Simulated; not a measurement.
## Simulated STM of Cr monolayer on Mg(0001), started antiferromagnetic

Wanted: filled- and empty-state images of Cr monolayer on Mg(0001), started antiferromagnetic.

Method: plane-wave DFT, PBE, built-in PAW, in the first sound run; inputs show where later runs differ.

Report form: the programs' logs are mostly left out.

## 1. The starting structure

The cell holds 10 atoms: 8 Mg and 2 Cr. Cell: a = 6.420 Å, b = 3.210 Å, c = 27.404 Å, α = 90.0°, β = 90.0°, γ = 60.0°. Vacuum lies along c.

## 2. Relaxing the slab

The structure is relaxed first, because levels and dipoles at a surface follow the positions of the outer atoms.

input.yaml

```yaml
crystal:
  lattice:
    - [6.42, 0.0, 0.0]
    - [1.605, 2.7799415461, 0.0]
    - [0.0, 0.0, 27.4038968511]
  atoms:
    - { symbol: Mg, position: [0.0, 0.0, 0.3101748648] }
    - { symbol: Mg, position: [0.5, 0.0, 0.3101748648] }
    - { symbol: Mg, position: [0.33333333, 0.66666667, 0.4052898046] }
    - { symbol: Mg, position: [0.83333333, 0.66666667, 0.4052898046] }
    - { symbol: Mg, position: [0.0, 0.0, 0.5004047444] }
    - { symbol: Mg, position: [0.5, 0.0, 0.5004047444] }
    - { symbol: Mg, position: [0.33333333, 0.66666667, 0.5955196843] }
    - { symbol: Mg, position: [0.83333333, 0.66666667, 0.5955196843] }
    - { symbol: Cr, position: [0.0, 0.0, 0.6898251352], spin: 3.0 }
    - { symbol: Cr, position: [0.5, 0.0, 0.6898251352], spin: -3.0 }
magnetization:
  spin_polarized: true
kpoints:
  mp_grid: { grid: [5, 10, 1] }
hamiltonian:
  xc: pbe
scf:
  occupations: { method: fermi_dirac, width: 0.1 }
  convergence: { dr2_threshold: 1.0e-08 }
efield:
  axis: 3
  dipole_correction: true
  ramp_position: 0.97
  ramp_width: 0.06
relax:
  f_tol: 0.015
  max_steps: 90
  constraints: [{ sites: [0, 1, 2, 3] }]
output:
  write_potential: true
  write_density: true
  volumetric_format: npy
```

Command:

```sh
$ dft run input.yaml --threads 4 --pin off --max-ram 6144MiB --backend cpu --events-out ev --progress --plain --runs-dir out
```

It took 89 s on 4 threads of Intel Xeon Platinum 8488C (Sapphire Rapids), shared host; peak memory 1.7 GiB; 5.7 min of CPU time.

Relaxation path:

```tsv
step	energy less that of the first step (eV)	largest force component (eV/Å)
1	0.0000	0.4240
2	-0.1341	0.1198
3	-0.1408	0.0452
4	-0.1416	0.0007
```

Forces are held to the 2 operations that the run works with; a distortion that breaks them can't arise in this run.

The atoms that moved most (Å):

```tsv
atom	dx	dy	dz	length
Cr10	0.023	-0.013	-0.231	0.233
Cr9	0.023	-0.013	-0.231	0.233
Mg8	-0.003	0.002	0.056	0.056
Mg7	-0.003	0.002	0.056	0.056
Mg5	-0.001	0.001	0.044	0.044
Mg6	-0.001	0.001	0.044	0.044
```

The relaxed structure:

```cif
data_structure
_symmetry_space_group_name_H-M 'P 1'
_symmetry_Int_Tables_number 1
_cell_length_a 6.4200
_cell_length_b 3.2100
_cell_length_c 27.4039
_cell_angle_alpha 90.000
_cell_angle_beta 90.000
_cell_angle_gamma 60.000
_cell_volume 489.08
loop_
_atom_site_label
_atom_site_type_symbol
_atom_site_fract_x
_atom_site_fract_y
_atom_site_fract_z
_atom_site_occupancy
Mg1 Mg 0.00000 0.00000 0.31017 1
Mg2 Mg 0.50000 0.00000 0.31017 1
Mg3 Mg 0.33333 0.66667 0.40529 1
Mg4 Mg 0.83333 0.66667 0.40529 1
Mg5 Mg 0.99975 0.00025 0.50200 1
Mg6 Mg 0.49975 0.00025 0.50200 1
Mg7 Mg 0.33268 0.66732 0.59757 1
Mg8 Mg 0.83268 0.66732 0.59757 1
Cr9 Cr 0.00484 0.99516 0.68138 1
Cr10 Cr 0.50484 0.99516 0.68138 1
```

Numbers from this step:

| Property | Result |
| --- | --- |
| energy at zero smearing | -22141.5782 eV |
| work function, upper face | 4.094 eV |
| work function, lower face | 3.713 eV |
| dipole along the normal | -0.03754 e·Å |
| step between the vacuum levels | 0.3806 eV |

Site moment by atom:

```tsv
atom	site moment (μB)
Mg1	0.00
Mg2	0.00
Mg3	0.00
Mg4	0.00
Mg5	0.00
Mg6	0.00
Mg7	0.00
Mg8	0.00
Cr9	3.95
Cr10	-3.95
```

The relaxation took 4 steps and lowered the energy by 0.14 eV; the largest force on the free atoms ends at 7.2e-4 eV/Å.

The work function of the upper face is 4.09 eV.

## 3. Images and spectra

This step: plane-wave DFT, PBE, built-in PAW; Tersoff-Hamann images.

In the Tersoff-Hamann model the current follows the density of the states between the Fermi level and the bias, at the tip's place. That density is a faint tail, so the mesh is dense, empty bands are added and converged tightly, and narrow windows give the spectrum.

input.yaml

```yaml
crystal:
  lattice:
    - [6.42, 0.0, 0.0]
    - [1.605, 2.7799415461, 0.0]
    - [0.0, 0.0, 27.4038968511]
  atoms:
    - { symbol: Mg, position: [0.0, 0.0, 0.3101748648] }
    - { symbol: Mg, position: [0.5, 0.0, 0.3101748648] }
    - { symbol: Mg, position: [0.33333333, 0.66666667, 0.4052898046] }
    - { symbol: Mg, position: [0.83333333, 0.66666667, 0.4052898046] }
    - { symbol: Mg, position: [-0.00024797, 0.00024797, 0.5020047866] }
    - { symbol: Mg, position: [0.4997520832, 0.0002479168, 0.5020047686] }
    - { symbol: Mg, position: [0.3326767221, 0.6673232779, 0.597571804] }
    - { symbol: Mg, position: [0.8326769168, 0.6673230832, 0.5975718513] }
    - { symbol: Cr, position: [0.0048439948, -0.0048439948, 0.6813814406], spin: 3.0 }
    - { symbol: Cr, position: [0.5048442151, -0.0048442151, 0.6813813747], spin: -3.0 }
magnetization:
  spin_polarized: true
kpoints:
  mp_grid: { grid: [12, 24, 1] }
hamiltonian:
  xc: pbe
scf:
  occupations: { method: fermi_dirac, width: 0.05 }
  convergence: { dr2_threshold: 1.0e-09 }
  n_extra_bands: 22
efield:
  axis: 3
  dipole_correction: true
  ramp_position: 0.97
  ramp_width: 0.06
output:
  band_densities:
    - { e_range: [-0.2, 0] }
    - { e_range: [-0.7, 0] }
    - { e_range: [-1.5, 0] }
    - { e_range: [0, 0.2] }
    - { e_range: [0, 0.7] }
    - { e_range: [0, 1.5] }
    - { e_range: [-2.0, -1.8] }
    - { e_range: [-1.8, -1.6] }
    - { e_range: [-1.6, -1.4] }
    - { e_range: [-1.4, -1.2] }
    - { e_range: [-1.2, -1.0] }
    - { e_range: [-1.0, -0.8] }
    - { e_range: [-0.8, -0.6] }
    - { e_range: [-0.6, -0.4] }
    - { e_range: [-0.4, -0.2] }
    - { e_range: [0.2, 0.4] }
    - { e_range: [0.4, 0.6] }
    - { e_range: [0.6, 0.8] }
    - { e_range: [0.8, 1.0] }
    - { e_range: [1.0, 1.2] }
    - { e_range: [1.2, 1.4] }
    - { e_range: [1.4, 1.6] }
    - { e_range: [1.6, 1.8] }
    - { e_range: [1.8, 2.0] }
  band_residual_tolerance: 0.0001
  dos: { projected: true, e_range: [-5, 4] }
  write_potential: true
  write_density: true
  volumetric_format: npy
```

The job ended after 3 min (4 threads; peak memory 5.9 GiB).

Numbers from this step:

```
energy at zero smearing        : -22141.5724 eV
work function, upper face      : 4.096 eV
work function, lower face      : 3.740 eV
dipole along the normal        : -0.03513 e·Å
decay constant at -0.2 V       : 1.034 Å⁻¹
decay constant at -0.7 V       : 1.048 Å⁻¹
decay constant at -1.5 V       : 1.102 Å⁻¹
decay constant at +0.2 V       : 1.042 Å⁻¹
decay constant at +0.7 V       : 1.030 Å⁻¹
decay constant at +1.5 V       : 0.9204 Å⁻¹
step between the vacuum levels : 0.3561 eV
```

Tip height over the top atom over a1 and a2. Constant current at the density 6.318e-05 e/Å^3, sample bias +0.2 V.

Ten even steps from '0' (3.480 Å) to '9' (3.523 Å):
```
99875434578999764345689
99976433468999864334679
89976433356899865333468
78876432345788865333356
67776432234677765322345
56776432123466765321234
35666432112346665321113
23555432101234554321001
12345432100123454321000
01234432100012344321000
00133433100001234332000
00123333210000233332100
00013343320000123433210
00012344331000123444320
10012344433100123444432
21112345554211113455543
32112345665421123456654
53222346676542223456765
65322346777653323457776
76433346788765333457888
87543346789876433457899
98654345789987543456899
99764345689998654456899
99865444689998754346799
```
Columns: a1 from 0 to 0.978; rows upwards: a2 from 0 to 0.958.

Tip height over the top atom over a1 and a2. Constant current at the density 6.255e-04 e/Å^3, sample bias +1.5 V.

Ten even steps from '0' (3.482 Å) to '9' (3.513 Å):
```
99987666789999976666789
99998665678999987656689
89998655567899987655568
78998754446789987644457
67888754334678987543345
56788754323467887543234
35677753212356777542223
24577653211235677642111
12467654200124566642100
01356654200013566642100
01246664210002456653100
00235665310001356654200
00135665421001246664310
00134666531001245665420
11124666643111245676531
21124577754211245677643
32234577765432345677754
54334578876543345678875
65444578888654445688887
76555678998865555688998
87655678999886656678999
98766667899988766678999
99876667899998766678999
99987666789999876667899
```
Columns: a1 from 0 to 0.978; rows upwards: a2 from 0 to 0.958.

Tip height over the top atom over a1 and a2. Constant current at the density 9.148e-05 e/Å^3, sample bias -0.2 V.

Ten even steps from '0' (3.481 Å) to '9' (3.520 Å):
```
99976444578999865445689
99986544467999875444578
89986543456899875433567
78887543345788875433456
67887543234678875432345
56776542223467775432234
35666542112356665432123
24566542111235565431112
12455542100123555431101
01344443100012444432100
01234443210001344432100
00123443210001234433100
00123444321000123443210
00012344432100123444321
11012345443110123454432
21112345554321123455543
32212345665432123456654
53222345676543223456765
65333346777654323456777
76533346788765433457888
87644345789876543457888
98754445789987644456899
99865445689998654456799
99875445679999764445789
```
Columns: a1 from 0 to 0.978; rows upwards: a2 from 0 to 0.958.

Tip height over the top atom over a1 and a2. Constant current at the density 1.995e-04 e/Å^3, sample bias -0.7 V.

Ten even steps from '_' (3.489 Å) to '@' (3.518 Å):
```
@@@@%%**==::::::==**%%@@@@%%##++--::::--++##@@
@@@@%%##++--::::--++##@@@@@@##++--::::--++##%%
%%@@%%##++--::::--==**%%@@%%##++--::::::==**##
##%%%%##++--::..::--++##%%%%##++==::..::--++**
**####**++--::....::==**######++==::....::==++
++******++--::....::--==******++==::......--==
==++++++==--::..__..::--==++++++--::......::--
::--======--::..____..::--======--::..____..::
..::--------::..______..::--------::..______..
....::::--::::..______....::::--::::....______
__....::::::::....________..::::::::....______
______....::::::....________....::::::....____
________....::::::....________....::::::::..__
..________..::::::::::..________..::::::::::..
..________..::--------::..______..::::------::
::..______..::--======--::________::--======--
==::..____..::--==++++==--..______::--==++++==
++--::..__..::--++****++==::..____::--++****++
**++--......::==++**##**++--::....::--++**##**
##**==::....::==++##%%##**==--....::--++######
%%##++--::..::--++##%%%%##**==::..::--++##%%%%
@@%%**==::..::--++##@@@@%%##++--::::--++##%%@@
@@%%##++--::::--++##@@@@@@##++--::::--==**%%@@
@@@@%%**==::::--==##%%@@@@%%**==::::::==**%%@@
```
Columns: a1 from 0 to 0.978; rows upwards: a2 from 0 to 0.958.

Density over a1 and a2. Constant height 3.5 Å over the top atom, sample bias +0.2 V.

Ten even steps from '0' (6.06 × 1e-5 e/Å³) to '9' (6.63 × 1e-5 e/Å³):
```
99875434578999754335689
99875433467999764334578
89876433356898864333467
78876432345788765322356
67776432234577765322235
46666432123456665321124
34565432112345654321112
23455432101234554321011
12344432100123444321000
01234432100012344321000
00123332100001233331000
00123333210000233332100
00012333210000123333210
00012344321000123343321
10012344432100113444431
21112345543211112455543
32112345665321112456654
43222345666532222456665
64322345777653223456776
76432345788764333457887
87543345789876433457898
98653345789987543456899
99754345689997643346899
99865434679998754345789
```
Columns: a1 from 0 to 0.978; rows upwards: a2 from 0 to 0.958.

The local density of states 4 A over the top atom by energy, zero at the Fermi level; values in e/(Å³ eV):

```tsv
energy (eV)	mean over the cell	over the first top atom	over the second top atom	over Cr (atom 9)
-1.90	7.7e-6	7.5e-6	7.5e-6	7.5e-6
-1.70	1.5e-5	1.4e-5	1.4e-5	1.4e-5
-1.50	2.5e-5	2.3e-5	2.3e-5	2.3e-5
-1.30	4.4e-5	4.3e-5	4.3e-5	4.3e-5
-1.10	5.9e-5	6.0e-5	6.0e-5	6.0e-5
-0.90	4.0e-5	4.0e-5	4.0e-5	4.0e-5
-0.70	2.4e-5	2.3e-5	2.3e-5	2.3e-5
-0.50	4.5e-5	4.7e-5	4.7e-5	4.7e-5
-0.30	1.3e-4	1.3e-4	1.3e-4	1.3e-4
-0.10	1.6e-4	1.7e-4	1.7e-4	1.7e-4
0.10	1.1e-4	1.2e-4	1.2e-4	1.2e-4
0.30	1.3e-4	1.4e-4	1.4e-4	1.4e-4
0.50	1.2e-4	1.2e-4	1.2e-4	1.2e-4
0.70	8.9e-5	9.0e-5	9.0e-5	9.0e-5
0.90	1.0e-4	1.0e-4	1.1e-4	1.0e-4
1.10	1.6e-4	1.6e-4	1.6e-4	1.6e-4
1.30	3.7e-4	3.7e-4	3.7e-4	3.7e-4
1.50	3.1e-4	3.1e-4	3.1e-4	3.1e-4
1.70	2.6e-4	2.5e-4	2.5e-4	2.5e-4
1.90	3.2e-4	3.1e-4	3.1e-4	3.1e-4
```

Table of spin polarisation of the vacuum states at 4 A by energy, zero at the Fermi level:

```tsv
energy (eV)	mean over the cell	over the first top atom	over the second top atom	over Cr (atom 9)
-1.90	-2.0e-5	-0.0235	0.0244	-0.0235
-1.70	-1.1e-5	-0.116	0.116	-0.116
-1.50	-2.0e-5	-0.0439	0.0408	-0.0439
-1.30	-5.7e-5	0.261	-0.254	0.261
-1.10	-8.7e-5	0.506	-0.505	0.506
-0.90	-8.6e-5	0.470	-0.466	0.470
-0.70	-5.7e-5	0.219	-0.216	0.219
-0.50	-9.1e-5	0.446	-0.444	0.446
-0.30	-7.4e-5	0.292	-0.294	0.292
-0.10	-9.3e-5	0.431	-0.429	0.431
0.10	-8.7e-5	0.396	-0.394	0.396
0.30	-1.1e-4	0.543	-0.540	0.543
0.50	-9.2e-5	0.420	-0.419	0.420
0.70	-9.3e-5	0.435	-0.434	0.435
0.90	-7.9e-5	0.281	-0.280	0.281
1.10	-1.1e-4	0.430	-0.430	0.430
1.30	-9.0e-5	0.227	-0.226	0.227
1.50	-7.8e-5	0.185	-0.182	0.185
1.70	-4.7e-5	-0.0178	0.0200	-0.0178
1.90	-3.3e-5	-0.161	0.160	-0.161
```

States from -0.2 to 0 eV. Planar mean of the window's density against height over the top atom:

```tsv
height over the top atom (Å)	planar mean of the window's density (e/Å³)
1.50	0.00350
1.75	0.00241
2.00	0.00159
2.25	0.00102
2.50	6.5e-4
2.75	4.0e-4
3.00	2.5e-4
3.25	1.5e-4
3.50	9.1e-5
3.75	5.5e-5
4.00	3.3e-5
4.25	2.0e-5
4.50	1.2e-5
4.75	6.8e-6
5.00	4.0e-6
5.25	2.3e-6
5.50	1.3e-6
5.75	7.8e-7
6.00	4.5e-7
6.25	2.6e-7
6.50	1.5e-7
6.75	8.5e-8
7.00	4.8e-8
```

Projected DOS per atom over height of the atomic layer and energy from the Fermi level. Layers: Mg2 Mg2 Mg2 Mg2 Cr2 from below.

Ten even steps from '0' (0.05 states/eV) to '9' (4.51 states/eV), each cell a mean:
```
00001
00001
00005
00003
00005
00004
00002
00001
00001
00001
00001
00004
00009
00007
00003
00001
00000
00000
00000
00000
00000
00000
```
Columns: height of the atomic layer (Å) from 8.5 to 18.7 (not evenly spaced); rows upwards: energy from the Fermi level (eV) from -4.97 to 3.92.

Site moment by atom:

```tsv
atom	site moment (μB)
Mg1	0.00
Mg2	0.00
Mg3	0.00
Mg4	0.00
Mg5	0.00
Mg6	0.00
Mg7	0.00
Mg8	0.00
Cr9	3.96
Cr10	-3.96
```

Spin density in the ca plane at fractional y = 0.000, with atoms of Mg and Cr within 0.2 Å of it.

Ten even steps from '0' (-4.5 e/Å³) to '9' (4.9 e/Å³), each cell a mean:
```
44444444444444444444444568754444444444444444
44444444444444444444444455554444444444444444
44444444444444444444444444444444444444444444
44444444444444444444444444444444444444444444
44444444444444444444444444444444444444444444
44444444444444444444444444444444444444444444
44444444444444444444444443344444444444444444
44444444444444444444444430134444444444444444
44444444444444444444444420134444444444444444
44444444444444444444444432344444444444444444
44444444444444444444444444444444444444444444
44444444444444444444444444444444444444444444
44444444444444444444444444444444444444444444
44444444444444444444444444444444444444444444
44444444444444444444444455544444444444444444
44444444444444444444444556654444444444444444
44444444444444444444444569855444444444444444
```
Columns run along c (16.0 Å, from fractional 0.35 to 0.93 of the cell), rows up along a (6.4 Å). Atoms in or near the plane, at fractional coordinates: Mg at (0.50, 0.00), Mg at (0.50, 0.50), Cr at (0.68, 0.00), Cr at (0.68, 0.50).

Band density in the ca plane at fractional y = 0.000, with atoms of Mg and Cr within 0.2 Å of it.

Ten steps, logarithmic in the rise over the least value, from '0' (0.00 Å⁻³) to '9' (0.15 Å⁻³), each cell a mean:
```
23333333332222333333222478865321000000000000
23333333332222333333322245544321000000000000
22332233333223333333332223343321000000000000
22222222333333333333333223333221000000000000
22222222333333333333332223333221000000000000
22332233333223333333322223343321000000000000
23333333332222333333222356554321000000000000
23333333332222333333222479865321000000000000
23333333332232233333222589975321000000000000
23333333332222333333322367754321000000000000
23333333332222333333322233443321000000000000
22222223333233333333332223333221000000000000
22222222333333322333333223333221000000000000
22222223333333333333332223333221000000000000
23333333332222333333322234444321000000000000
23333333332122333333222367754321000000000000
23333333332232233333222589975321000000000000
```
Columns run along c (16.0 Å, from fractional 0.35 to 0.93 of the cell), rows up along a (6.4 Å). Atoms in or near the plane, at fractional coordinates: Mg at (0.50, 0.00), Mg at (0.50, 0.50), Cr at (0.68, 0.00), Cr at (0.68, 0.50).

(Continued in part 2 of 2.)

[Logs are printed without paths, hosts, clocks, repeated set-up lines and the standing remarks that a program may print on its own settings, such as how far it seeks lower states.]

[Hosts, paths, dates, database ids (printed as entryN), source tags and the programs' standing remarks are cut or masked in the printed files.]
